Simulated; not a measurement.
**The 2H-WTe2 monolayer under a gate**

Aim: charge, voltage and capacitance of the 2H-WTe2 monolayer in a field-effect set-up.

Main program and level: unnamed code; plane-wave DFT, PBE-D3(BJ), built-in PAW.

## (1) Starting point

The cell holds 3 atoms: 2 Te and 1 W. Its edges and angles: a = 3.550 Å, b = 3.550 Å, c = 38.984 Å, α = 90.0°, β = 90.0°, γ = 120.0°. Vacuum lies along c.

Structure file:

```cif
data_structure
_symmetry_space_group_name_H-M 'P 1'
_symmetry_Int_Tables_number 1
_cell_length_a 3.5500
_cell_length_b 3.5500
_cell_length_c 38.9836
_cell_angle_alpha 90.000
_cell_angle_beta 90.000
_cell_angle_gamma 120.000
_cell_volume 425.47
loop_
_atom_site_label
_atom_site_type_symbol
_atom_site_fract_x
_atom_site_fract_y
_atom_site_fract_z
_atom_site_occupancy
Te1 Te 0.33333 0.66667 0.44891 1
W2 W 0.00000 0.00000 0.50000 1
Te3 Te 0.33333 0.66667 0.55109 1
```

## (2) Relaxation

The starting cell is a guess, so the in-plane lattice and the atoms are relaxed first, with the slab cut off from its images along the normal.

input.yaml

```yaml
crystal:
  lattice:
    - [3.55, 0.0, 0.0]
    - [-1.775, 3.0743901834, 0.0]
    - [0.0, 0.0, 38.9836318417]
  atoms:
    - { symbol: Te, position: [0.3333333333, 0.6666666667, 0.4489063531] }
    - { symbol: W, position: [0.0, 0.0, 0.5] }
    - { symbol: Te, position: [0.3333333333, 0.6666666667, 0.5510936469] }
  periodic: [true, true, false]
kpoints:
  mp_grid: { grid: [12, 12, 1] }
hamiltonian:
  xc: pbe
  dispersion: d3bj
scf:
  occupations: { method: fermi_dirac, width: 0.05 }
  convergence: { dr2_threshold: 1.0e-09 }
relax:
  f_tol: 0.004
  max_steps: 90
  cell: {}
output:
  write_potential: true
  write_density: true
  volumetric_format: npy
```

Command:

```sh
$ dft run input.yaml --threads 4 --pin off --max-ram 16384MiB --backend cpu --events-out ev --progress --plain --runs-dir out
```

Numbers of over 12 decimals in the logs are rounded to 6 here.

Log:

```text
Warning: relax.cell: scf.convergence.dr2_threshold = 1e-9 eV is looser than the 1.53419757502e-10 eV advised for a relaxation that steers and ends on the stress (1e-10 eV for each atom of the cell: 3, times the square of relax.cell.stress_2d_tol = 0.05 N/m over 14.0 Å (the atoms' height at the walk's start and 5 Å past either face), 3.576e-2 GPa, over a crystal's default 0.05). What an SCF threshold leaves in a stress goes as its square root, and in the free energy as the threshold itself, and one threshold admits the most on a small cell: [figures from the program's tests cut] Set scf.convergence.dr2_threshold to 1.53419757502e-10 eV or tighter. [rest of the remark cut]
Engine: dft, aarch64-unknown-linux-gnu
Pseudopotentials: kind: paw
Pseudopotential: Te, paw, valence charge 16, recommended cutoff 420 eV (normal), Te.paw
Pseudopotential: W, paw, valence charge 14, recommended cutoff 420 eV (normal), W.paw
Functional definition: PBE
  parameter kappa = 0.804
  parameter beta = 0.066725
  exchange = pbe_x(kappa = kappa, mu = beta*pi^2/3)
  correlation = pbe_c(beta = beta)
Crystal: 3 atoms, lattice volume = 425.471 Å³
Basis set: ecut = 420 eV, 8213 PW (Γ), exchange–correlation on 48×48×540 points (8 copies of the dense FFT grid, shifted against one another)
Bands: 28, of which v1, the nominal top of the filled ones, is band 23 counted from 1 (22 counted from 0)
Symmetry: 12 space group operations
Space group: P-6m2 (ITA 187), of the structure as read, at distance tolerance 7.5e-5 Å
k-points: 19 of 144 (time reversal used)
Non-local potential: Te, projectors of the file, l = 0: 2, l = 1: 2, l = 2: 2, l = 3: 2
Non-local potential: W, projectors of the file, l = 0: 3, l = 1: 2, l = 2: 2, l = 3: 1
PAW form: soft (Blöchl's): semilocal exchange-correlation on the pseudo side does not see the compensation charge
PAW one-centre angular grid: Te, 590 points (default); XC on 64 Gauss nodes
PAW one-centre angular grid: W, 590 points (default); XC on 64 Gauss nodes
Initial density: superposition of atomic densities (neutral atoms: chi_scale 0, normalization atom), corrected by the library's trained network
Initial wavefunctions: pseudopotential atomic-orbital guess
Functional: x = pbe(κ = 0.804, μ = 0.219515), c = pbe(β = 0.066725)
SCF iter   1: F=—  HF=-24345.652288 eV  |F-HF|=—  |Δ(HF+E_count)|=         —  Δρ=1.99e-3  dr2=1.56e-2  ethr=1.77e-3  ⟨swp⟩=15.0  Hψ=3917  notcnv=0
preconditioner: auto → Resta (q_TF=auto, 1.883 Å⁻¹)  ε∞=2.2  [insulator: Δε(μ)=0.926 eV  Ē_g=6.973 eV  σ=0.050 eV  W_gap=1.00  n_scr=22 (ndim 8)  ℏωp=7.6 eV  f_vac=0.787  D(μ)=0.00/eV (n_scr^D=0)  ε∞_Penn≈2.2  vacuum switching on, ρ_ref=3.5e-3 e/Å³]
SCF iter   2: F=—  HF=-24345.655042 eV  |F-HF|=—  |Δ(HF+E_count)|=   2.75e-3  Δρ=1.05e-3  dr2=5.04e-3  ethr=3.40e-5  ⟨swp⟩=3.4  Hψ=1315  notcnv=0  defer=2
SCF iter   3: F=—  HF=-24345.658248 eV  |F-HF|=—  |Δ(HF+E_count)|=   3.21e-3  Δρ=9.54e-4  dr2=1.56e-2  ethr=1.10e-5  ⟨swp⟩=3.1  Hψ=914  notcnv=0  defer=2  recentre
SCF iter   4: F=—  HF=-24345.657045 eV  |F-HF|=—  |Δ(HF+E_count)|=   1.20e-3  Δρ=2.14e-4  dr2=2.60e-4  ethr=1.10e-5  ⟨swp⟩=2.8  Hψ=811  notcnv=0  defer=2
SCF iter   5: F=—  HF=-24345.657108 eV  |F-HF|=—  |Δ(HF+E_count)|=   6.33e-5  Δρ=4.91e-5  dr2=1.44e-5  ethr=5.66e-7  ⟨swp⟩=3.2  Hψ=922  notcnv=0  defer=2
SCF iter   6: F=—  HF=-24345.657100 eV  |F-HF|=—  |Δ(HF+E_count)|=   7.91e-6  Δρ=1.44e-5  dr2=2.93e-6  ethr=3.13e-8  ⟨swp⟩=3.5  Hψ=1115  notcnv=0  defer=2
SCF iter   7: F=—  HF=-24345.657123 eV  |F-HF|=—  |Δ(HF+E_count)|=   2.29e-5  Δρ=4.27e-6  dr2=2.46e-7  ethr=6.36e-9  ⟨swp⟩=2.2  Hψ=685  notcnv=0  defer=2
SCF iter   8: F=-24345.657123 eV  HF=-24345.657123 eV  |F-HF|=2.12e-9  |Δ(HF+E_count)|=   3.51e-8  Δρ=4.30e-7  dr2=6.12e-10  ethr=2.17e-12  ⟨swp⟩=13.3  Hψ=5178  notcnv=0
SCF 1 converged in 8 iterations: F = -24345.657123 eV  dr2 = 6.12e-10
  greatest PAW one-centre occupation: 1.000 electrons in one spin orbital (limit 2), on the W atom at site 1 (counted from 0), in its partial waves of l = 0
relax step   1: F+E_penalty+E_count = -24345.65712298 eV  Δ(F+E_penalty+E_count) = +0.000e0 eV  max|allowed force component| = 2.089e0 eV/Å  Δτ_max = 0.0000 Å  P = -5.402 N/m  Ω = 425.471 Å³  fix = [c, alpha, beta]  reactions: c -0.000 N/m  (8 SCF iters, accepted)
Crystal: 3 atoms, lattice volume = 420.951 Å³
Basis set: ecut = 420 eV, 8129 PW (Γ), exchange–correlation on 48×48×540 points (8 copies of the dense FFT grid, shifted against one another)
Initial density: handed on by an earlier stage of this run
Initial wavefunctions: those handed on with the density
iter 1 solved again at ethr=7.47e-4 eV; its pass at ethr=3.10e-3 eV (dr2=3.44e-1 eV) is discarded
SCF iter   1: F=—  HF=-24346.130468 eV  |F-HF|=—  |Δ(HF+E_count)|=         —  Δρ=6.44e-3  dr2=3.48e-1  ethr=7.47e-4  ⟨swp⟩=2.0  Hψ=4071  notcnv=0
preconditioner: auto → Resta (q_TF=auto, 1.886 Å⁻¹)  ε∞=2.0  [insulator: Δε(μ)=0.999 eV  Ē_g=7.529 eV  σ=0.050 eV  W_gap=1.00  n_scr=22 (ndim 8)  ℏωp=7.7 eV  f_vac=0.798  D(μ)=0.00/eV (n_scr^D=0)  ε∞_Penn≈2.0  vacuum switching on, ρ_ref=4.1e-3 e/Å³]
SCF iter   2: F=—  HF=-24346.143883 eV  |F-HF|=—  |Δ(HF+E_count)|=   1.34e-2  Δρ=5.48e-3  dr2=5.16e-1  ethr=7.47e-4  ⟨swp⟩=4.1  Hψ=958  notcnv=0
SCF iter   3: F=—  HF=-24346.080475 eV  |F-HF|=—  |Δ(HF+E_count)|=   6.34e-2  Δρ=2.13e-3  dr2=1.69e-2  ethr=7.47e-4  ⟨swp⟩=3.9  Hψ=1077  notcnv=0  defer=3
SCF iter   4: F=—  HF=-24346.076511 eV  |F-HF|=—  |Δ(HF+E_count)|=   3.96e-3  Δρ=4.73e-4  dr2=5.93e-4  ethr=3.67e-5  ⟨swp⟩=3.3  Hψ=931  notcnv=0  defer=3
SCF iter   5: F=—  HF=-24346.076489 eV  |F-HF|=—  |Δ(HF+E_count)|=   2.16e-5  Δρ=1.01e-4  dr2=5.90e-5  ethr=1.29e-6  ⟨swp⟩=3.8  Hψ=1162  notcnv=0  defer=3
SCF iter   6: F=—  HF=-24346.076507 eV  |F-HF|=—  |Δ(HF+E_count)|=   1.81e-5  Δρ=2.16e-5  dr2=2.92e-6  ethr=1.28e-7  ⟨swp⟩=3.1  Hψ=807  notcnv=0  defer=3
SCF iter   7: F=—  HF=-24346.076525 eV  |F-HF|=—  |Δ(HF+E_count)|=   1.72e-5  Δρ=3.38e-6  dr2=8.36e-8  ethr=6.34e-9  ⟨swp⟩=3.3  Hψ=999  notcnv=0  defer=3
SCF iter   8: F=—  HF=-24346.076525 eV  |F-HF|=—  |Δ(HF+E_count)|=   6.10e-8  Δρ=8.23e-7  dr2=4.08e-9  ethr=1.82e-10  ⟨swp⟩=3.2  Hψ=1146  notcnv=0  defer=3
SCF iter   9: F=-24346.076525 eV  HF=-24346.076525 eV  |F-HF|=1.36e-9  |Δ(HF+E_count)|=   9.78e-9  Δρ=1.88e-7  dr2=2.30e-10  ethr=2.17e-12  ⟨swp⟩=13.0  Hψ=4254  notcnv=0
SCF 2 converged in 9 iterations: F = -24346.076525 eV  dr2 = 2.30e-10
  greatest PAW one-centre occupation: 0.999 electrons in one spin orbital (limit 2), on the W atom at site 1 (counted from 0), in its partial waves of l = 0
relax step   2: F+E_penalty+E_count = -24346.07652459 eV  Δ(F+E_penalty+E_count) = -4.194e-1 eV  max|allowed force component| = 2.921e-1 eV/Å  Δτ_max = 0.1959 Å  P = -0.044 N/m  Ω = 420.951 Å³  energy of the carried Pulay correction = +1.614e-4 eV  fix = [c, alpha, beta]  reactions: c -0.000 N/m  (9 SCF iters, accepted)
Crystal: 3 atoms, lattice volume = 416.160 Å³
Basis set: ecut = 420 eV, 8081 PW (Γ), exchange–correlation on 48×48×540 points (8 copies of the dense FFT grid, shifted against one another)
iter 1 solved again at ethr=6.91e-6 eV; its pass at ethr=3.10e-3 eV (dr2=3.18e-3 eV) is discarded
SCF iter   1: F=—  HF=-24346.085399 eV  |F-HF|=—  |Δ(HF+E_count)|=         —  Δρ=8.58e-4  dr2=3.14e-3  ethr=6.91e-6  ⟨swp⟩=3.1  Hψ=4006  notcnv=0
preconditioner: auto → Resta (q_TF=auto, 1.890 Å⁻¹)  ε∞=2.0  [insulator: Δε(μ)=1.214 eV  Ē_g=7.571 eV  σ=0.050 eV  W_gap=1.00  n_scr=22 (ndim 8)  ℏωp=7.7 eV  f_vac=0.794  D(μ)=0.00/eV (n_scr^D=0)  ε∞_Penn≈2.0  vacuum switching on, ρ_ref=4.2e-3 e/Å³]
SCF iter   2: F=—  HF=-24346.084747 eV  |F-HF|=—  |Δ(HF+E_count)|=   6.53e-4  Δρ=3.99e-4  dr2=9.08e-4  ethr=6.83e-6  ⟨swp⟩=3.4  Hψ=1003  notcnv=0
SCF iter   3: F=—  HF=-24346.084821 eV  |F-HF|=—  |Δ(HF+E_count)|=   7.48e-5  Δρ=3.57e-4  dr2=1.59e-3  ethr=1.97e-6  ⟨swp⟩=3.1  Hψ=926  notcnv=0
SCF iter   4: F=—  HF=-24346.084638 eV  |F-HF|=—  |Δ(HF+E_count)|=   1.84e-4  Δρ=1.09e-4  dr2=3.15e-5  ethr=1.97e-6  ⟨swp⟩=2.7  Hψ=729  notcnv=0
SCF iter   5: F=—  HF=-24346.084643 eV  |F-HF|=—  |Δ(HF+E_count)|=   5.04e-6  Δρ=2.03e-5  dr2=2.56e-6  ethr=6.86e-8  ⟨swp⟩=3.7  Hψ=1015  notcnv=0
SCF iter   6: F=—  HF=-24346.084660 eV  |F-HF|=—  |Δ(HF+E_count)|=   1.71e-5  Δρ=4.00e-6  dr2=2.32e-7  ethr=5.57e-9  ⟨swp⟩=3.2  Hψ=915  notcnv=0
SCF iter   7: F=—  HF=-24346.084660 eV  |F-HF|=—  |Δ(HF+E_count)|=   2.17e-8  Δρ=1.31e-6  dr2=1.95e-8  ethr=5.05e-10  ⟨swp⟩=3.1  Hψ=878  notcnv=0
SCF iter   8: F=-24346.084660 eV  HF=-24346.084660 eV  |F-HF|=1.10e-9  |Δ(HF+E_count)|=   9.99e-9  Δρ=1.49e-7  dr2=1.28e-10  ethr=2.17e-12  ⟨swp⟩=12.5  Hψ=4969  notcnv=0
SCF 3 converged in 8 iterations: F = -24346.084660 eV  dr2 = 1.28e-10
relax step   3: F+E_penalty+E_count = -24346.08466000 eV  Δ(F+E_penalty+E_count) = -8.135e-3 eV  max|allowed force component| = 7.355e-2 eV/Å  Δτ_max = 0.0327 Å  P = -0.197 N/m  Ω = 416.160 Å³  energy of the carried Pulay correction = +3.344e-4 eV  fix = [c, alpha, beta]  reactions: c -0.000 N/m  (8 SCF iters, accepted)
[...]
relax step   4: F+E_penalty+E_count = -24346.08505429 eV  Δ(F+E_penalty+E_count) = -3.943e-4 eV  max|allowed force component| = 2.308e-3 eV/Å  Δτ_max = 0.0044 Å  P = -0.007 N/m  Ω = 415.865 Å³  energy of the carried Pulay correction = +3.451e-4 eV  fix = [c, alpha, beta]  reactions: c -0.000 N/m  (7 SCF iters, accepted)
Initial wavefunctions: pseudopotential atomic-orbital guess (no wavefunctions were taken with the density)
iter 1 solved again at ethr=3.57e-8 eV; its pass at ethr=3.10e-3 eV (dr2=1.64e-5 eV) is discarded
SCF iter   1: F=—  HF=-24346.084650 eV  |F-HF|=—  |Δ(HF+E_count)|=         —  Δρ=1.48e-5  dr2=1.27e-7  ethr=3.57e-8  ⟨swp⟩=7.7  Hψ=6655  notcnv=0
preconditioner: auto → Resta (q_TF=auto, 1.890 Å⁻¹)  ε∞=2.0  [insulator: Δε(μ)=1.199 eV  Ē_g=7.578 eV  σ=0.050 eV  W_gap=1.00  n_scr=22 (ndim 8)  ℏωp=7.7 eV  f_vac=0.795  D(μ)=0.00/eV (n_scr^D=0)  ε∞_Penn≈2.0  vacuum switching on, ρ_ref=4.2e-3 e/Å³]
SCF iter   2: F=—  HF=-24346.084677 eV  |F-HF|=—  |Δ(HF+E_count)|=   2.74e-5  Δρ=7.42e-6  dr2=3.53e-8  ethr=2.76e-10  ⟨swp⟩=3.9  Hψ=1359  notcnv=0
SCF iter   3: F=—  HF=-24346.084677 eV  |F-HF|=—  |Δ(HF+E_count)|=   4.49e-8  Δρ=2.23e-6  dr2=6.01e-8  ethr=7.67e-11  ⟨swp⟩=2.9  Hψ=1126  notcnv=0
SCF iter   4: F=—  HF=-24346.084677 eV  |F-HF|=—  |Δ(HF+E_count)|=   6.58e-9  Δρ=1.01e-6  dr2=4.28e-9  ethr=7.67e-11  ⟨swp⟩=3.1  Hψ=809  notcnv=0
SCF iter   5: F=-24346.084677 eV  HF=-24346.084677 eV  |F-HF|=3.09e-10  |Δ(HF+E_count)|=  4.00e-10  Δρ=2.37e-7  dr2=8.05e-11  ethr=2.17e-12  ⟨swp⟩=15.9  Hψ=5006  notcnv=0
SCF 5 converged in 5 iterations: F = -24346.084677 eV  dr2 = 8.05e-11
relax step   5: F+E_penalty+E_count = -24346.08467731 eV  Δ(F+E_penalty+E_count) = +3.770e-4 eV  max|allowed force component| = 2.249e-3 eV/Å  Δτ_max = 0.0000 Å  P = -0.005 N/m  Ω = 415.865 Å³  fix = [c, alpha, beta]  reactions: c -0.000 N/m  stress off target by 5.19e-3 N/m on what of the cell is left free  SCF on the basis re-selected at this cell (its energy is not comparable with the rows above)  (5 SCF iters)
basis re-selected at this cell: Δ(F+E_penalty+E_count) = +3.770e-4 eV, ΔP = +0.002 N/m vs the last step (what re-selecting the basis moved, of the pressure what is left beyond the Pulay correction that the steps carried, after the strain that the cell walked since its last selection, with what the two solves' SCF thresholds leave and, on support functions, any second-order correction that the steps lacked; it is no m [...]
SCF converged after 5 iterations
Free energy (F): -24346.084677 eV
Harris-Foulkes:  -24346.084677 eV  (|F-HF|=3.09e-10)
Internal energy: -24346.084677 eV  (E = F + TS)
E sigma→0 (E₀):  -24346.084677 eV
Entropy (-TS):   -0.000000 eV (-0.000 meV/atom)
Fermi energy:    -4.053352 eV
--- Per-component energies (eV) ---
  E_band       = -1404.848355
  E_kinetic    = 813.198597
  E_local      = -144734.201683  (includes V_loc(G=0)·N_el)
  E_nonlocal   = -618.296997
  E_hartree    = 72234.461469
  E_xc         = -515.790715
  E_vxc        = -447.528716  (∫ρ·V_xc dr)
  E_paw        = -17888.508808  (= ΣΔE_a)
  E_vpaw       = -886.941461  (= ΣTr[D̂ρ^β])
  E_aug_tail   = -0.000401  (compensation charges beyond the density's cutoff)
  E_ewald      = 66364.219574
  E_disp       = -1.165713  (pairwise vdW)
  E_smearing   = -0.000000  (= −TS)
  E_closure    = 0.000000  (closes the sum)
  Σ components = -24346.084677   (vs F -24346.084677, Δ=0.00e0)
--- Forces (eV/Å), atoms counted from 1 ---
  atom   1  Te     0.00000000    -0.00000000     0.00224903
  atom   2  W     -0.00000000     0.00000000    -0.00000000
  atom   3  Te    -0.00000000    -0.00000000    -0.00224903
  max |Σ_I F_I| component: 1.62e-17 eV/Å
--- 2D stress c σ (N/m, compression-positive) ---
       -0.005195      -0.000000       0.000000
        0.000000      -0.005195       0.000000
        0.000000       0.000000      -0.000000
  P = ½ c Tr σ = -0.0052 N/m
--- Band table (eV; the first three rows and the last of 19) ---
  k-point 0: bands = [... 19 lower, -6.4019, -5.4814, -5.4814, -5.2790, -1.4602, -1.4602, -1.1955, -1.1955, ... 1 higher]
  k-point 1: bands = [... 19 lower, -6.3152, -5.6317, -5.4980, -5.2795, -1.8312, -1.8164, -1.4050, -1.3446, ... 1 higher]
  k-point 2: bands = [... 19 lower, -6.0723, -5.9932, -5.7117, -5.3502, -2.6592, -2.2675, -1.8737, -1.0948, ... 1 higher]
  k-point 18: bands = [... 19 lower, -7.9349, -7.8502, -6.6064, -4.6433, -3.4445, -2.6370, -1.7209, -0.4586, ... 1 higher]
  the weakly bound empty levels are not read free of the cell's end (no_gap_told)
--- Relaxed structure (4 steps of the walk, 4 accepted, 1 SCFs on fresh bases) ---
  F+E_penalty+E_count = -24346.08467731 eV   max|allowed force component| = 2.249e-3 eV/Å   (the final SCF, on the basis selected at the relaxed cell)
  cell:  # Å, volume = 415.8653 Å³
    - [3.509699, 0, 0]
    - [-1.754850, 3.039489, 0]
    - [0, 0, 38.9836318417]
  atoms:
    - { symbol: Te, position: [0.333333, 0.666667, 0.453208] }
    - { symbol: W, position: [0, -2.878355989888598e-17, 0.5] }
    - { symbol: Te, position: [0.333333, 0.666667, 0.546792] }
```

Run time: 30 s. Hardware: 4 threads of Arm Neoverse V1, shared host; peak memory 0.76 GiB.

Step by step:

```csv
step,energy less that of the first step (eV),largest force component (eV/Å),volume (Å³)
1,0.0000,2.0895,425.47
2,-0.4194,0.2921,420.95
3,-0.4275,0.0735,416.16
4,-0.4279,0.0023,415.87
5*,-0.4276,0.0022,415.87
```

Relaxation steps marked * repeat the geometry before them on a plane-wave basis chosen anew for their cell, so energy and pressure can jump there.

The run keeps the 12 symmetry operations that it works with, so distortions that break them were not tested.

```csv
cell as run,before,after,change
a (Å),3.550,3.510,-1.1 %
b (Å),3.550,3.510,-1.1 %
```

The atoms that moved most (Å, along periodic axes as changes of fractional coordinates times the final cell, across vacuum about the mean position):

```csv
atom,dx,dy,dz,length
Te3,0.000,0.000,-0.168,0.168
Te1,0.000,0.000,0.168,0.168
```

Final coordinates:

```xyz
3
Lattice="3.5097 0.0000 0.0000 -1.7548 3.0395 0.0000 0.0000 0.0000 38.9836" Properties=species:S:1:pos:R:3
Te    0.0000    2.0263   17.6677
W     0.0000    0.0000   19.4918
Te    0.0000    2.0263   21.3159
```

The lattice constant a goes from 3.550 to 3.510 Å.

[end of part 1 of 3]

[Logs are printed without paths, hosts, clocks, repeated set-up lines and the standing remarks that a program may print on its own settings, such as how far it seeks lower states.]

[Hosts, paths, dates, database ids (printed as entryN), source tags and the programs' standing remarks are cut or masked in the printed files.]

[Maps of the electrostatic potential energy from the program leave out the sawtooth potential of an applied field or a dipole correction, so their vacuum need not be flat; planar profiles and work functions include it.]
